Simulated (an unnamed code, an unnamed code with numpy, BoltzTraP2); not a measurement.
# Band extrema and thermoelectric coefficients of NaLiH2 (invented, started as alpha-NaFeO2), part 2 of 2

How do electrons and holes move in NaLiH2 (invented, started as alpha-NaFeO2)? Find the band edges, their curvature and the transport coefficients against doping.

unnamed code; DFT LDA, scalar-relativistic, plane waves, PAW.

So far, gap on the ground-state mesh (eV): step 2 (a first look on a coarse mesh) 3.71; step 3 (relaxing the structure) 3.88; step 5 (tight relaxation) 3.88. The relaxed cell has a = 3.060, c = 15.058 Å (conventional setting).

### 9. Effective masses

Central differences along 13 directions give the curvature at each extremum. Two step lengths are used, which the caption names.

Contents of input.yaml:

```yaml
crystal:
  lattice:
    - [1.5301926332, 0.8834572869, 5.0194819607]
    - [-1.5301926332, 0.8834572869, 5.0194819607]
    - [0.0, -1.7669140992, 5.0194820442]
  atoms:
    - { symbol: Li, position: [1.0, 0.0, 0.0] }
    - { symbol: Na, position: [0.5, 0.5, 0.5] }
    - { symbol: H, position: [0.2608989625, 0.2608989625, 0.2608989625] }
    - { symbol: H, position: [0.7391010375, 0.7391010375, 0.7391010375] }
kpoints:
  mp_grid: { grid: [9, 9, 9] }
hamiltonian:
  xc: lda
scf:
  occupations: { method: gaussian, width: 0.01 }
  n_extra_bands: 10
output:
  eigenvalues: true
  eigenstates:
    kpoints:
      - [0.0, 0.0, 0.0]
      - [0.001948302, -0.001948302, 0.0]
      - [0.001124853, 0.001124853, -0.002249705]
      - [0.006391003, 0.006391003, 0.006391003]
      - [0.002173048, -0.000582266, -0.001590782]
      - [0.000582266, -0.002173048, 0.001590782]
      - [0.005896779, 0.003141464, 0.004519122]
      - [-0.003141464, -0.005896779, -0.004519122]
      [... 204 more points cut here ...]
checkpoint:
  read: start.run
  write: ck
  compress: false
  write_wavefunctions: false
  write_every: 100000
```

Run with:

```bash
> dft run input.yaml --threads 2 --pin off --max-ram 5120MiB --backend cpu --events-out ev --progress --plain --runs-dir out
```

Run time: 3 s. Hardware: 2 threads of Arm Neoverse V2, shared host; peak memory 0.31 GiB; 5.8 s of CPU time.

This step gave:

```
gap                             : 3.873 eV
least direct gap at the extrema : 3.921 eV
```

Principal masses from central differences at 0.008 and 0.03 1/Å; none where several bands meet, where no mass tensor could be fitted or where the gap at the point is too small for a parabola. Band extrema:

| band | point | k1 | k2 | k3 | valleys in the zone | degeneracy | E - E_VBM (eV) | direct gap there (eV) | m1 (m_e) | m2 (m_e) | m3 (m_e) | DOS mass of one valley (m_e) | conductivity mass (m_e) | non-parabolicity (1/eV) |
| --- | --- | --- | --- | --- | --- | --- | --- | --- | --- | --- | --- | --- | --- | --- |
| conduction | Γ | 0 | 0 | 0 | 1 | 1 | 3.873 | 5.407 | 0.237 | 1.4 | 1.4 | 0.775 | 0.531 | - |
| conduction | F | 0 | -0.5 | -0.5 | 3 | 1 | 3.898 | 3.921 | - | - | - | - | - | - |
| valence | (0.04,0.27,-0.23) | 0.0449 | 0.2656 | -0.2274 | 12 | 1 | 0 | 5.272 | - | - | - | - | - | - |
| valence | (0.17,-0.32,-0.18) | 0.168 | -0.3216 | -0.178 | 12 | 1 | -0.0016 | 4.54 | 0.418 | 1.82 | 38 | 3.07 | 1.01 | - |

Cartesian directions of the cell. Directional masses, by row:

| band | point | branch from the edge | offset from the edge (eV) | m along 100 (m_e) | m along 010 (m_e) | m along 001 (m_e) | m along 110 (m_e) | m along 101 (m_e) | m along 011 (m_e) | m along 111 (m_e) |
| --- | --- | --- | --- | --- | --- | --- | --- | --- | --- | --- |
| conduction | Γ | 1 | 0 | 1.4 | 1.4 | 0.237 | 1.4 | 0.405 | 0.405 | 0.531 |
| conduction | F | 1 | 0 | - | - | 0.925 | - | - | 5.34 | - |
| valence | (0.04,0.27,-0.23) | 1 | 0 | 1.97 | 0.731 | 1.03 | 2.14 | 2.73 | 1.39 | 11.8 |
| valence | (0.17,-0.32,-0.18) | 1 | 0 | 0.634 | 2.59 | 0.988 | 0.661 | 0.491 | 0.771 | 0.448 |

The refined gap is 3.873 eV, 12 meV under the value on the ground-state mesh, which misses an extremum.

### 10. Transport from the interpolated bands

The bands are interpolated by star functions and summed on a fine mesh. With rigid bands and one relaxation time τ, the Seebeck coefficient is free of τ and the conductivities scale with it.

This step: DFT LDA, scalar-relativistic, plane waves, PAW (unnamed code with numpy post-processing).

Numbers from this step:

```yaml
hole_density_of_states_mass_at_300_k: 12.1 m_e, all valleys
electron_density_of_states_mass_at_300_k: 2.22 m_e, all valleys; rough where light
gap_used: 3.873 eV
```

Rigid bands, constant relaxation time; rows that the mesh does not resolve are left out; y agrees with x. Transport, by row, the first 40 of 48 rows:

| T (K) | doping (cm^-3, + holes) | mu - E_VBM (eV) | S x (uV/K) | S z (uV/K) | sigma/tau x (1/(Ω m s)) | sigma/tau z (1/(Ω m s)) | kappa_e/tau x (W/(m K s)) | kappa_e/tau z (W/(m K s)) | S² sigma/tau x (W/(m K² s)) | S² sigma/tau z (W/(m K² s)) | R_H, B along z (cm³/C) | Lorenz number (1e-8 V²/K²) | conductivity mass (m_e) | minority/majority carriers | mean S with tau ~ 1/DOS (uV/K) |
| --- | --- | --- | --- | --- | --- | --- | --- | --- | --- | --- | --- | --- | --- | --- | --- |
| 300 | -1.00e21 | 4.01 | -80.2 | -72.7 | 3.30e19 | 4.02e19 | 2.22e14 | 2.69e14 | 2.12e11 | 2.12e11 | -0.0049 | 2.23 | 0.796 | 4.50e-68 | -55.3 |
| 300 | -3.00e20 | 3.927 | -164.8 | -146.5 | 8.84e18 | 1.23e19 | 5.16e13 | 7.15e13 | 2.40e11 | 2.64e11 | -0.0179 | 1.94 | 0.846 | 3.70e-66 | -131.5 |
| 300 | -1.00e20 | 3.884 | -256.3 | -230.3 | 2.76e18 | 4.22e18 | 1.54e13 | 2.29e13 | 1.81e11 | 2.24e11 | -0.0555 | 1.84 | 0.869 | 5.90e-65 | -202.6 |
| 300 | -3.00e19 | 3.848 | -358.9 | -328.7 | 8.05e17 | 1.29e18 | 4.44e12 | 6.88e12 | 1.04e11 | 1.40e11 | -0.187 | 1.81 | 0.874 | 7.90e-64 | -286.2 |
| 300 | -1.00e19 | 3.818 | -453.1 | -421.4 | 2.66e17 | 4.35e17 | 1.47e12 | 2.30e12 | 5.47e10 | 7.72e10 | -0.564 | 1.8 | 0.874 | 7.50e-63 | -372.5 |
| 300 | -3.00e18 | 3.787 | -556.7 | -524.4 | 7.97e16 | 1.31e17 | 4.39e11 | 6.91e11 | 2.47e10 | 3.60e10 | -1.88 | 1.8 | 0.874 | 8.50e-62 | -473 |
| 300 | -1.00e18 | 3.758 | -651.3 | -618.8 | 2.65e16 | 4.37e16 | 1.46e11 | 2.31e11 | 1.13e10 | 1.67e10 | -5.65 | 1.8 | 0.874 | 7.70e-61 | -566.7 |
| 300 | -1.00e17 | 3.699 | -849.7 | -817.2 | 2.65e15 | 4.37e15 | 1.46e10 | 2.31e10 | 1.92e9 | 2.92e9 | -56.5 | 1.8 | 0.874 | 7.70e-59 | -764.6 |
| 300 | 1.00e17 | 0.2394 | 977 | 976.5 | 2.76e15 | 2.68e15 | 1.12e10 | 1.09e10 | 2.63e9 | 2.56e9 | 16.2 | 1.35 | 1.03 | 7.70e-59 | 980.7 |
| 300 | 1.00e18 | 0.1799 | 778.6 | 778.1 | 2.76e16 | 2.68e16 | 1.12e11 | 1.09e11 | 1.67e10 | 1.63e10 | 1.62 | 1.35 | 1.03 | 7.70e-61 | 782.2 |
| 300 | 3.00e18 | 0.1515 | 683.9 | 683.4 | 8.27e16 | 8.06e16 | 3.35e11 | 3.26e11 | 3.87e10 | 3.76e10 | 0.54 | 1.35 | 1.03 | 8.50e-62 | 687.6 |
| 300 | 1.00e19 | 0.1203 | 580.1 | 579.6 | 2.76e17 | 2.68e17 | 1.12e12 | 1.09e12 | 9.28e10 | 9.02e10 | 0.162 | 1.35 | 1.03 | 7.60e-63 | 583.9 |
| 300 | 3.00e19 | 0.0916 | 485.4 | 484.9 | 8.27e17 | 8.05e17 | 3.36e12 | 3.27e12 | 1.95e11 | 1.89e11 | 0.054 | 1.35 | 1.03 | 8.40e-64 | 489.3 |
| 300 | 1.00e20 | 0.0598 | 381.6 | 381.1 | 2.76e18 | 2.68e18 | 1.13e13 | 1.10e13 | 4.01e11 | 3.90e11 | 0.0162 | 1.36 | 1.03 | 7.40e-65 | 385.7 |
| 300 | 3.00e20 | 0.0292 | 286.7 | 286.2 | 8.25e18 | 8.03e18 | 3.45e13 | 3.35e13 | 6.78e11 | 6.58e11 | 0.00535 | 1.39 | 1.03 | 7.50e-66 | 291.6 |
| 300 | 1.00e21 | -0.0101 | 182.2 | 182 | 2.73e19 | 2.65e19 | 1.23e14 | 1.19e14 | 9.07e11 | 8.78e11 | 0.00158 | 1.5 | 1.04 | 4.90e-67 | 189.1 |
| 600 | -1.00e21 | 3.995 | -146.3 | -133.3 | 3.38e19 | 3.98e19 | 4.43e14 | 5.00e14 | 7.24e11 | 7.07e11 | -0.00474 | 2.15 | 0.787 | 6.10e-34 | -104.6 |
| 600 | -3.00e20 | 3.893 | -239.2 | -221.8 | 9.57e18 | 1.21e19 | 1.15e14 | 1.39e14 | 5.48e11 | 5.97e11 | -0.0167 | 1.97 | 0.811 | 1.50e-32 | -194 |
| 600 | -1.00e20 | 3.825 | -331.8 | -312 | 3.11e18 | 4.08e18 | 3.65e13 | 4.50e13 | 3.43e11 | 3.97e11 | -0.051 | 1.91 | 0.82 | 1.60e-31 | -282.2 |
| 600 | -3.00e19 | 3.759 | -435 | -414.1 | 9.25e17 | 1.23e18 | 1.07e13 | 1.34e13 | 1.75e11 | 2.11e11 | -0.171 | 1.88 | 0.824 | 1.90e-30 | -382.7 |
| 600 | -1.00e19 | 3.701 | -529.5 | -508.2 | 3.08e17 | 4.10e17 | 3.55e12 | 4.44e12 | 8.62e10 | 1.06e11 | -0.514 | 1.88 | 0.825 | 1.80e-29 | -476.3 |
| 600 | -3.00e18 | 3.639 | -633.2 | -611.8 | 9.22e16 | 1.23e17 | 1.06e12 | 1.33e12 | 3.70e10 | 4.60e10 | -1.71 | 1.88 | 0.825 | 2.00e-28 | -579.7 |
| 600 | -1.00e18 | 3.582 | -727.9 | -706.4 | 3.07e16 | 4.10e16 | 3.54e11 | 4.44e11 | 1.63e10 | 2.05e10 | -5.14 | 1.88 | 0.825 | 1.80e-27 | -674.2 |
| 600 | -1.00e17 | 3.463 | -926.3 | -904.8 | 3.07e15 | 4.10e15 | 3.54e10 | 4.44e10 | 2.63e9 | 3.36e9 | -51.5 | 1.88 | 0.825 | 1.80e-25 | -872.6 |
| 600 | 1.00e17 | 0.5169 | 1027 | 1026 | 2.63e15 | 2.55e15 | 2.02e10 | 1.93e10 | 2.78e9 | 2.69e9 | 15.6 | 1.27 | 1.08 | 1.80e-25 | 1034 |
| 600 | 1.00e18 | 0.3979 | 828.9 | 827.9 | 2.63e16 | 2.55e16 | 2.02e11 | 1.93e11 | 1.81e10 | 1.75e10 | 1.56 | 1.27 | 1.08 | 1.80e-27 | 835.4 |
| 600 | 3.00e18 | 0.341 | 734.2 | 733.2 | 7.90e16 | 7.65e16 | 6.06e11 | 5.78e11 | 4.26e10 | 4.11e10 | 0.52 | 1.27 | 1.08 | 2.00e-28 | 740.7 |
| 600 | 1.00e19 | 0.2787 | 630.4 | 629.4 | 2.63e17 | 2.55e17 | 2.02e12 | 1.93e12 | 1.05e11 | 1.01e11 | 0.156 | 1.27 | 1.08 | 1.80e-29 | 636.9 |
| 600 | 3.00e19 | 0.2217 | 535.7 | 534.7 | 7.90e17 | 7.65e17 | 6.07e12 | 5.78e12 | 2.27e11 | 2.19e11 | 0.0519 | 1.27 | 1.08 | 2.00e-30 | 542.2 |
| 600 | 1.00e20 | 0.1586 | 431.9 | 430.9 | 2.63e18 | 2.55e18 | 2.03e13 | 1.94e13 | 4.91e11 | 4.73e11 | 0.0156 | 1.28 | 1.08 | 1.80e-31 | 438.4 |
| 600 | 3.00e20 | 0.0995 | 337 | 335.9 | 7.87e18 | 7.63e18 | 6.16e13 | 5.87e13 | 8.94e11 | 8.61e11 | 0.00518 | 1.3 | 1.09 | 1.90e-32 | 343.5 |
| 600 | 1.00e21 | 0.029 | 232.4 | 231.3 | 2.60e19 | 2.52e19 | 2.13e14 | 2.03e14 | 1.41e12 | 1.35e12 | 0.00154 | 1.36 | 1.09 | 1.40e-33 | 238.9 |
| 900 | -1.00e21 | 3.968 | -194.5 | -179.1 | 3.49e19 | 3.93e19 | 6.69e14 | 7.20e14 | 1.32e12 | 1.26e12 | -0.00454 | 2.09 | 0.774 | 2.00e-22 | -143.5 |
| 900 | -3.00e20 | 3.842 | -290.8 | -272.9 | 1.01e19 | 1.19e19 | 1.87e14 | 2.07e14 | 8.55e11 | 8.89e11 | -0.0157 | 2.01 | 0.789 | 3.40e-21 | -237.3 |
| 900 | -1.00e20 | 3.747 | -383.7 | -364.7 | 3.32e18 | 4.00e18 | 6.07e13 | 6.81e13 | 4.89e11 | 5.32e11 | -0.0477 | 1.98 | 0.794 | 3.40e-20 | -328.8 |
| 900 | -3.00e19 | 3.651 | -486.8 | -467.4 | 9.93e17 | 1.20e18 | 1.80e13 | 2.03e13 | 2.35e11 | 2.62e11 | -0.16 | 1.97 | 0.796 | 4.00e-19 | -431.2 |
| 900 | -1.00e19 | 3.565 | -581.3 | -561.8 | 3.30e17 | 4.00e17 | 5.99e12 | 6.76e12 | 1.12e11 | 1.26e11 | -0.48 | 1.96 | 0.797 | 3.60e-18 | -525.5 |
| 900 | -3.00e18 | 3.471 | -685 | -665.5 | 9.91e16 | 1.20e17 | 1.80e12 | 2.03e12 | 4.65e10 | 5.32e10 | -1.6 | 1.96 | 0.797 | 4.00e-17 | -629.2 |
| 900 | -1.00e18 | 3.386 | -779.7 | -760.1 | 3.30e16 | 4.01e16 | 5.99e11 | 6.76e11 | 2.01e10 | 2.31e10 | -4.8 | 1.96 | 0.797 | 3.60e-16 | -723.8 |
| 900 | -1.00e17 | 3.207 | -978.1 | -958.5 | 3.30e15 | 4.01e15 | 5.98e10 | 6.76e10 | 3.16e9 | 3.68e9 | -48 | 1.96 | 0.797 | 3.60e-14 | -922.2 |

Mean of the diagonal. The Seebeck coefficient by p-type doping:

| p-type doping (cm^-3) | 300 K (μV/K) | 600 K (μV/K) | 900 K (μV/K) |
| --- | --- | --- | --- |
| 1.0e17 | 977 | 1027 | 1054 |
| 1.0e18 | 778 | 828 | 856 |
| 3.0e18 | 684 | 734 | 761 |
| 1.0e19 | 580 | 630 | 657 |
| 3.0e19 | 485 | 535 | 562 |
| 1.0e20 | 381 | 432 | 459 |
| 3.0e20 | 286 | 337 | 364 |
| 1.0e21 | 182 | 232 | 259 |

The density of states by energy, zero at the valence-band maximum; read off at these points:

| energy (eV) | density of states (states/eV/cell) |
| --- | --- |
| -1.40 | 1.21 |
| -1.20 | 1.05 |
| -1.00 | 0.95 |
| -0.80 | 0.905 |
| -0.60 | 1.11 |
| -0.46 | 2.08 |
| -0.40 | 1.83 |
| -0.20 | 1.58 |
| -0.06 | 1.81 |
| 0.00 | 0.905 |
| 0.20 | 0 |
| 0.40 | 0 |
| 0.60 | 0 |
| 0.80 | 0 |
| 1.00 | 0 |
| 1.20 | 0 |
| 1.40 | 0 |
| 1.60 | 0 |
| 1.80 | 0 |
| 2.00 | 0 |
| 2.20 | 0 |
| 2.40 | 0 |
| 2.60 | 0 |
| 2.80 | 0 |
| 3.00 | 0 |
| 3.20 | 0 |
| 3.40 | 0 |
| 3.60 | 0 |
| 3.80 | 0 |
| 4.00 | 0.402 |
| 4.20 | 0.756 |
| 4.40 | 1.07 |
| 4.60 | 1.51 |
| 4.80 | 1.65 |
| 5.00 | 1.51 |
| 5.20 | 1.36 |

Settings: bands on 18×18×18 points, 3242 star functions (5 a point), sums on 120×120×120; no shift of the gap.

The thermal density-of-states mass of electrons, 2.2 mₑ, differs from 0.78 mₑ from the curvature and the valley count: further valleys within a few kT add their states.

### 11. BoltzTraP2

BoltzTraP2 reads the same dense bands, as an independent check.

This step: DFT LDA, scalar-relativistic, plane waves, PAW; rigid bands, constant relaxation time (BoltzTraP2 26.3.1).

Run with:

```bash
> btp2 -vv -n 2 interpolate -m 5 -e -0.14 -E 0.14 boltztrap.boltztrap
> btp2 -vv -n 2 integrate interpolation.bt2 250:800:250
```

Run time: 6.1 s. Hardware: 2 threads; peak memory 0.42 GiB; 6.7 s of CPU time.

Resolved: 1.6 or more steps of the interpolation mesh to the thermal or Fermi wavevector, and some 400 points in the thermal shell; interpolated between the rows of .condtens and .halltens to the stated doping; y agrees with x. Transport, by row:

| T (K) | doping (cm^-3, + holes) | mu - E_VBM (eV) | S x (uV/K) | S z (uV/K) | sigma/tau x (1/(Ω m s)) | sigma/tau z (1/(Ω m s)) | kappa_e/tau x (W/(m K s)) | kappa_e/tau z (W/(m K s)) | R_H xyz, B along z (cm³/C) | resolved by the mesh |
| --- | --- | --- | --- | --- | --- | --- | --- | --- | --- | --- |
| 250 | -1.00e21 | 4.011 | -66.7 | -61.6 | 3.28e19 | 4.00e19 | 1.88e14 | 2.29e14 | -0.00494 | yes |
| 250 | -3.00e20 | 3.93 | -146.5 | -128.7 | 8.71e18 | 1.22e19 | 4.29e13 | 6.09e13 | -0.018 | no |
| 250 | -1.00e20 | 3.891 | -237.3 | -208.2 | 2.68e18 | 4.24e18 | 1.25e13 | 1.96e13 | -0.0563 | yes |
| 250 | -3.00e19 | 3.86 | -339.1 | -303.6 | 7.77e17 | 1.32e18 | 3.61e12 | 5.98e12 | -0.19 | yes |
| 250 | -1.00e19 | 3.835 | -432.9 | -394.8 | 2.56e17 | 4.47e17 | 1.19e12 | 2.03e12 | -0.574 | yes |
| 250 | -1.00e18 | 3.785 | -630.7 | -591.3 | 2.55e16 | 4.51e16 | 1.19e11 | 2.04e11 | -5.75 | yes |
| 250 | 1.00e18 | 0.1459 | 763.5 | 763.9 | 2.78e16 | 2.69e16 | 9.56e10 | 9.23e10 | 1.64 | yes |
| 250 | 1.00e19 | 0.0962 | 565.1 | 565.5 | 2.78e17 | 2.69e17 | 9.62e11 | 9.29e11 | 0.164 | yes |
| 250 | 3.00e19 | 0.0723 | 470.5 | 470.9 | 8.33e17 | 8.07e17 | 2.89e12 | 2.79e12 | 0.0545 | yes |
| 250 | 1.00e20 | 0.0456 | 366.7 | 367 | 2.78e18 | 2.69e18 | 9.72e12 | 9.38e12 | 0.0163 | yes |
| 250 | 3.00e20 | 0.0196 | 271.9 | 272.2 | 8.31e18 | 8.06e18 | 2.97e13 | 2.88e13 | 0.00538 | yes |
| 250 | 1.00e21 | -0.0148 | 168.1 | 168.1 | 2.75e19 | 2.67e19 | 1.06e14 | 1.03e14 | 0.00159 | yes |
| 500 | -1.00e21 | 4.002 | -126.4 | -115.4 | 3.34e19 | 3.98e19 | 3.68e14 | 4.22e14 | -0.00481 | yes |
| 500 | -3.00e20 | 3.907 | -217.1 | -200.7 | 9.36e18 | 1.21e19 | 9.27e13 | 1.16e14 | -0.017 | yes |
| 500 | -1.00e20 | 3.847 | -309.6 | -289.3 | 3.02e18 | 4.08e18 | 2.88e13 | 3.75e13 | -0.0522 | yes |
| 500 | -3.00e19 | 3.791 | -412.8 | -390.7 | 8.96e17 | 1.23e18 | 8.43e12 | 1.11e13 | -0.175 | yes |
| 500 | -1.00e19 | 3.743 | -507.3 | -484.6 | 2.97e17 | 4.12e17 | 2.79e12 | 3.70e12 | -0.527 | yes |
| 500 | -1.00e18 | 3.643 | -705.5 | -682.6 | 2.97e16 | 4.13e16 | 2.76e11 | 3.68e11 | -5.28 | yes |
| 500 | 1.00e18 | 0.3238 | 815.4 | 815 | 2.67e16 | 2.59e16 | 1.74e11 | 1.66e11 | 1.58 | yes |
| 500 | 1.00e19 | 0.2245 | 617.1 | 616.6 | 2.67e17 | 2.59e17 | 1.75e12 | 1.67e12 | 0.158 | yes |
| 500 | 3.00e19 | 0.1769 | 522.4 | 521.9 | 8.01e17 | 7.76e17 | 5.26e12 | 5.02e12 | 0.0527 | yes |
| 500 | 1.00e20 | 0.1242 | 418.5 | 418.1 | 2.67e18 | 2.58e18 | 1.76e13 | 1.68e13 | 0.0158 | yes |
| 500 | 3.00e20 | 0.0746 | 323.6 | 323.1 | 7.98e18 | 7.74e18 | 5.35e13 | 5.11e13 | 0.00526 | yes |
| 500 | 1.00e21 | 0.0144 | 219.2 | 218.6 | 2.64e19 | 2.56e19 | 1.86e14 | 1.78e14 | 0.00157 | yes |
| 750 | -1.00e21 | 3.983 | -172.3 | -158 | 3.43e19 | 3.95e19 | 5.58e14 | 6.10e14 | -0.00465 | yes |
| 750 | -3.00e20 | 3.869 | -266.7 | -249.6 | 9.85e18 | 1.20e19 | 1.52e14 | 1.73e14 | -0.0162 | yes |
| 750 | -1.00e20 | 3.788 | -359.3 | -340.6 | 3.23e18 | 4.02e18 | 4.87e13 | 5.66e13 | -0.0492 | yes |
| 750 | -3.00e19 | 3.707 | -462.4 | -443 | 9.62e17 | 1.21e18 | 1.44e13 | 1.68e13 | -0.165 | yes |
| 750 | -1.00e19 | 3.635 | -556.9 | -537.3 | 3.20e17 | 4.03e17 | 4.78e12 | 5.60e12 | -0.496 | yes |
| 750 | -1.00e18 | 3.485 | -755.1 | -735.4 | 3.20e16 | 4.03e16 | 4.73e11 | 5.56e11 | -4.96 | yes |
| 750 | 1.00e18 | 0.512 | 843.9 | 842.8 | 2.57e16 | 2.48e16 | 2.36e11 | 2.25e11 | 1.52 | yes |
| 750 | 1.00e19 | 0.3631 | 645.6 | 644.4 | 2.57e17 | 2.48e17 | 2.38e12 | 2.26e12 | 0.152 | yes |
| 750 | 3.00e19 | 0.2919 | 550.9 | 549.7 | 7.71e17 | 7.44e17 | 7.15e12 | 6.79e12 | 0.0505 | yes |
| 750 | 1.00e20 | 0.2132 | 447.1 | 445.9 | 2.57e18 | 2.48e18 | 2.39e13 | 2.27e13 | 0.0152 | yes |
| 750 | 3.00e20 | 0.1399 | 352.2 | 351 | 7.68e18 | 7.42e18 | 7.23e13 | 6.87e13 | 0.00504 | yes |
| 750 | 1.00e21 | 0.0536 | 247.7 | 246.4 | 2.54e19 | 2.45e19 | 2.48e14 | 2.35e14 | 0.0015 | yes |

### 12. Outcome

```json
{
  "gap": "3.873 eV, indirect",
  "valence-band maximum": "k = (0.04, 0.27, -0.23)",
  "conduction-band minimum": "Γ",
  "electron masses (mₑ)": "0.237, 1.4, 1.4",
  "hole valleys": "12",
  "hole masses along [100], from the top branch down (mₑ)": "1.97",
  "hole masses along [001], from the top branch down (mₑ)": "1.03",
  "Seebeck coefficient at 300 K, n-type 1e19 cm⁻³ (x, y, z)": "-453, -453, -421 µV/K",
  "Seebeck coefficient at 300 K, p-type 1e19 cm⁻³ (x, y, z)": "580, 580, 580 µV/K"
}
```

**Reading.** NaLiH2 (invented, started as alpha-NaFeO2) has an indirect gap of 3.87 eV at this level, from k = (0.04, 0.27, -0.23) to Γ, with conductivity masses of 0.53 mₑ (from the curvature) for electrons and 1.0 mₑ (thermal average) for holes. The thermal electron mass at 300 K is 0.87 mₑ, far from the curvature value, so the band is not a simple parabola over kT or further valleys take part. The conduction valley is strongly anisotropic: its heaviest mass is 5.9 times its lightest. A second conduction valley lies only 0.026 eV higher, about kT at 300 K or less and within the error of the functional, so it shares the electrons and the place of the minimum is not settled. At 1e20 cm⁻³ and 300 K the power factor over τ is larger for holes, by a factor of 2.0; equal relaxation times are assumed, which favours heavy bands. Between 1e17 and 1e18 cm⁻³ the Seebeck coefficient of holes falls by 198 µV/K, the (k/e) ln 10 = 198 µV/K a decade of a non-degenerate gas. At 300 K and 1e18 cm⁻³ the holes give a Lorenz number of 1.35e-8 V²/K², against 1.86e-8 for one parabolic band: bands that are flat along one direction or narrow against kT pull it down (1.49e-8 in two dimensions). Semilocal functionals usually give gaps that are too small, and light masses that are too light along with them. The structure was built on a prototype and is not known to exist; its stability against other structures was not tested.

[Launcher and loader lines and one remark on files are left out of these logs.]

[Logs are printed without paths, hosts, clocks, repeated set-up lines and the standing remarks that a program may print on its own settings, such as how far it seeks lower states.]

[Hosts, paths, dates, database ids (printed as entryN), source tags and the programs' standing remarks are cut or masked in the printed files.]
